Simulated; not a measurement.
# Liquid (K,Li)2CO3 at 1000 K (114 atoms): cheaper and dearer calculations compared, part 2 of 2

Aim: see how far forces, energy, pressure and gap of liquid (K,Li)2CO3 at 1000 K (114 atoms) move when the settings change, and what each change costs. A setting counts as converged where the r.m.s. difference of forces stays under 1 % of the r.m.s. force.

Kohn-Sham DFT, PBE, PAW (set soft_2), plane waves.

The cell: 19 C, 57 O, 14 K and 24 Li. The starting topology of bonds comes from the classical model. Sampling is at Γ alone, for a cell whose shortest periodic width is 12 Å.

So far. Step 5 (Accuracy high): Forces differ from the reference by 0.018 meV/Å r.m.s., 7.0e-4 % of their size, well within a tolerance of 1 %. Step 6 (Cutoff 300 eV): Forces differ from the reference by 109 meV/Å r.m.s., 4.4 % of their size, over a tolerance of 1 %; the energy by +256 meV/atom, the pressure by +0.56 GPa and the gap by -0.0074 eV. The setting is coarser than the default on purpose.

**8. The reference in detail (continued)**

Electrostatic potential energy in the ac plane at fractional y = 0.360, with atoms of O and C and K and Li within 0.2 Å of it. With pseudopotentials it is smooth inside the atoms' cores, unlike the true potential.

Ten even steps from '0' (-36 eV) to '9' (8 eV), each cell a mean:
```
999982028999888889999999998740149
999984037998765678999999999950018
999985126898621268999999999984369
999997568998632368999999999988899
999997226999876788999996689852479
999996116999988899999973379841269
999999779999999999999997899976789
988899999999999999999999999999999
976689999999999988999999999999999
987789999999998766788888889999999
999999999999987301378888788999989
999999999999986100278888888999999
999999999999987422588999999999999
999999999999998888899999999999999
997799999999999999999999999999999
930059999988899999878899999988889
830059998765678998411689999864468
986799998400048998300489999851158
999999987300037998645789999875578
999999998621268999668999999998899
999999999877789999889999999998878
999999999999999999999999745766447
999999999999999999999999401200278
999997689999999999999999866300279
```
Columns run along a (11.7 Å; values clipped at the 3rd and 97th percentile), rows up along c (11.7 Å). Atoms in or near the plane, at fractional coordinates: O at (0.08, 0.32), C at (0.87, 0.03), O at (0.91, 0.93), K at (0.34, 0.23), Li at (0.89, 0.78), Li at (0.90, 0.27).

Mean intrinsic-atomic-orbital charges: C +0.61, K +0.86, Li +0.77, O -0.74 e.

**9. Local order**

Bonds and neighbours are counted at the geometry of the runs.

Density 1.9 g/cm³, 14.21 Å³ an atom.

Pair distribution functions g(r), in bins of 0.2 Å:

```tsv
r (Å)	total	O-O	O-Li	O-C	O-K	Li-Li	Li-C
1.10	0.43	0.00	0.00	2.58	0.00	0.00	0.00
1.30	3.04	0.00	0.00	18.29	0.00	0.00	0.00
1.50	0.05	0.00	0.00	0.29	0.00	0.00	0.00
1.70	0.03	0.00	0.15	0.00	0.00	0.00	0.00
1.90	0.65	0.11	2.98	0.00	0.00	0.00	0.00
2.10	1.78	2.75	5.08	0.00	0.00	0.00	0.31
2.30	1.04	1.86	1.95	0.00	0.00	0.00	2.34
2.50	0.62	0.07	1.14	0.00	0.66	1.44	3.20
2.70	0.83	0.06	0.91	0.00	2.50	1.88	3.16
2.90	0.93	0.94	0.28	0.07	2.70	1.06	2.53
3.10	0.91	0.94	0.49	0.25	1.10	1.91	1.77
3.30	0.93	1.45	0.44	0.38	1.27	1.47	1.18
3.50	1.00	0.97	1.11	0.74	0.99	1.46	0.46
3.70	1.15	0.86	1.17	1.65	1.25	0.67	0.62
3.90	1.17	0.89	1.35	1.60	0.80	0.44	0.47
4.10	1.00	0.78	1.06	1.63	0.81	0.93	0.17
4.30	0.94	0.77	0.53	1.25	1.04	0.83	0.37
4.50	0.96	1.14	0.89	0.91	1.11	1.21	0.42
4.70	1.04	1.36	0.83	1.10	1.02	1.02	0.45
4.90	0.95	0.97	0.94	0.82	1.08	0.93	1.12
5.10	0.99	1.16	0.84	0.96	0.65	0.86	1.58
5.30	0.93	1.04	0.80	1.06	0.81	0.80	1.00
5.50	0.99	1.05	0.76	1.32	0.99	1.41	0.75
5.70	1.04	1.06	1.00	1.27	0.94	1.17	1.00
```

Bonds by pair of elements; cutoffs follow the first minimum of g(r), held within bounds set by covalent radii, and pairs that aren't listed don't count as bonded:

```tsv
pair A-B	cutoff (Å)	bonds	mean length (Å)	spread (Å)	shortest (Å)	B about A	A about B
O-Li	2.58	108	2.15	0.196	1.79	1.90	4.5
O-C	1.73	57	1.27	0.054	1.15	1	3
O-K	3.18	68	2.85	0.167	2.46	1.19	4.86
```

The cutoffs for O-Li and O-K fall short of the minimum of g(r), so counts run low and odd coordinations can be artefacts.

How many atoms have how many bonded neighbours:

```tsv
element	mean	2	3	4	5	6	7
C	3	0	19	0	0	0	0
K	4.86	0	2	4	3	4	1
Li	4.5	0	2	9	12	1	0
O	4.09	1	11	27	18	0	0
```

Bond angles, per cent of each kind in bins of 5°:

```tsv
angle (°)	O-Li-O	O-K-O	C-O-Li	K-O-Li	Li-O-Li
40–45	0.0	4.3	0.0	0.0	0.0
45–50	0.5	5.7	0.0	0.0	0.0
50–55	2.1	0.7	0.0	0.0	0.0
55–60	7.2	0.7	0.0	0.0	0.0
60–65	2.6	0.7	0.0	0.0	0.0
65–70	1.5	5.7	1.8	2.1	1.4
70–75	0.5	5.0	3.7	4.3	15.3
75–80	1.0	6.4	1.8	4.3	6.9
80–85	8.2	7.1	11.1	6.5	9.7
85–90	7.7	7.8	12.0	11.8	11.1
90–95	6.2	4.3	8.3	14.0	5.6
95–100	7.7	3.5	12.0	5.4	5.6
100–105	6.7	7.8	6.5	6.5	4.2
105–110	8.2	7.8	5.6	6.5	4.2
110–115	7.2	2.8	5.6	10.8	4.2
115–120	4.6	3.5	6.5	2.1	5.6
120–125	4.6	2.1	0.9	3.2	2.8
125–130	2.6	0.0	6.5	2.1	1.4
130–135	6.2	2.8	1.8	4.3	2.8
135–140	1.5	2.8	2.8	4.3	1.4
140–145	3.1	5.0	0.9	1.1	1.4
145–150	2.6	3.5	2.8	1.1	2.8
150–155	2.6	4.3	3.7	1.1	1.4
155–160	1.0	0.0	0.9	0.0	8.3
160–165	1.5	2.8	0.0	2.1	2.8
165–170	2.1	0.0	2.8	5.4	0.0
170–175	0.5	2.8	1.8	1.1	1.4
```

Bond angles (no mean is given where the spread exceeds 20°):

```tsv
angle	count	mean (°)	spread (°)
O-Li-O	195	-	-
O-K-O	141	-	-
C-O-Li	108	-	-
K-O-Li	93	-	-
Li-O-Li	72	-	-
```

Bond length by coordination (bonds to H left out):

```tsv
element	coordination	atoms	mean bond length (Å)
K	3	2	2.69
K	4	4	2.93
K	5	3	2.72
K	6	4	2.90
K	7	1	2.87
Li	3	2	2.02
Li	4	9	2.15
Li	5	12	2.16
Li	6	1	2.15
O	2	1	1.78
O	3	11	1.90
O	4	27	2.11
O	5	18	2.26
```

For some of the pairs, g(r) has its first main peak near 2.2 Å (O-O), 2.0 Å (O-Li), 1.3 Å (O-C), 2.8 Å (O-K) and 2.4 Å (Li-C).

Local excerpt of 13 atoms (numbers count through the whole input) about O66, which bears the longest force; x, y, z are measured from there.

```tsv
atom	x	y	z	distance (Å)	bonds	intrinsic-atomic-orbital charge (e)	Fx	Fy	Fz (eV/Å)
O66	0.00	0.00	0.00	0.00	4	-0.66	2.43	11.81	4.50
C65	-0.31	-1.08	-0.24	1.15	3	0.61	-0.37	-5.88	-4.07
O68	-0.25	-1.25	-1.56	2.02	5	-0.81	-0.57	-3.09	-1.46
Li107	1.00	1.74	0.44	2.06	4	0.75	0.52	0.15	0.23
O67	-0.44	-1.97	0.67	2.13	4	-0.75	-0.68	-1.37	0.00
Li105	0.96	0.85	-2.04	2.40	4	0.77	0.01	-0.12	0.15
K90	-2.09	0.40	1.78	2.78	6	0.86	0.23	0.19	0.08
O75	2.79	0.93	0.01	2.94	3	-0.74	-5.82	-2.94	-5.95
K84	2.43	-2.18	-0.40	3.28	4	0.88	0.45	0.65	0.35
C73	3.18	0.85	1.18	3.50	3	0.59	-1.39	5.63	-1.05
O76	2.45	1.40	2.09	3.52	3	-0.75	-1.48	-1.58	2.59
O12	-2.05	2.87	0.62	3.58	4	-0.70	2.35	-2.04	-4.39
Li113	-1.98	-2.98	0.32	3.59	5	0.78	-0.21	0.00	0.27
```

The column of bonds counts only the pairs O-Li within 2.58 Å, O-C within 1.73 Å, O-K within 3.18 Å; other neighbours, such as metal atoms beside each other in a compound, aren't counted, and periodic images can show an atom twice.

**10. Outcome**

* free energy per atom: -557.8384 eV/atom
* pressure: 6.356 GPa
* r.m.s. force component: 2.487 eV/Å
* gap (highest filled to lowest empty level): 1.778 eV
* wall time of the 5 DFT runs: 4.5 min

In words: Tightening the reference moves its forces by 7.0e-4 % with the preset high at the same cutoff, within the tolerance. No finished run tests a higher cutoff or a denser k-mesh on its own, so convergence there is open. Of the other numerical variants, cutoff 300 eV (4.4 %) lies over 1 %. Among the changes of functional, dispersion, potentials or spin set against this reference, functional HSE06 moves the forces most, by 425 meV/Å r.m.s. (17 %). The gap changes by +1.67 eV with HSE06.

Between filled and empty levels lie 1.78 eV (at Γ alone); a semilocal functional tends to put such gaps too low. In a disordered cell it changes from sample to sample and from frame to frame.

Caveats: The force components of 2.5 eV/Å r.m.s. come partly from thermal motion and partly from the difference between the classical potential and DFT. The stress is far from hydrostatic: its diagonal is 4.5, 6.8, 7.8 GPa, compression counted positive. The pressure of 6.4 GPa is that of one thermal frame, in which the classical model's bond lengths enter as well as the volume, without the kinetic term.

Measured cost of this study's runs, whether or not they are used above (K14Li24C19O57, 114 atoms, k-mesh 1×1×1), all on 4 threads of Intel Xeon 6975P-C (Granite Rapids), shared host:

| run | level | cutoff | runs | wall time |
| --- | --- | --- | --- | --- |
| SCF and DOS | PBE | 420 eV | 2 | 13 to 14 s each |
| SCF and DOS | HSE06 | 420 eV | 1 | 3.4 min |
| SCF and DOS | r2SCAN | 500 eV | 1 | 32 s |
| SCF and DOS (altered settings) | PBE | 300 eV | 1 | 8.4 s |

[Logs are printed without paths, hosts, clocks, repeated set-up lines and the standing remarks that a program may print on its own settings, such as how far it seeks lower states.]

[Hosts, paths, dates, database ids (printed as entryN), source tags and the programs' standing remarks are cut or masked in the printed files.]
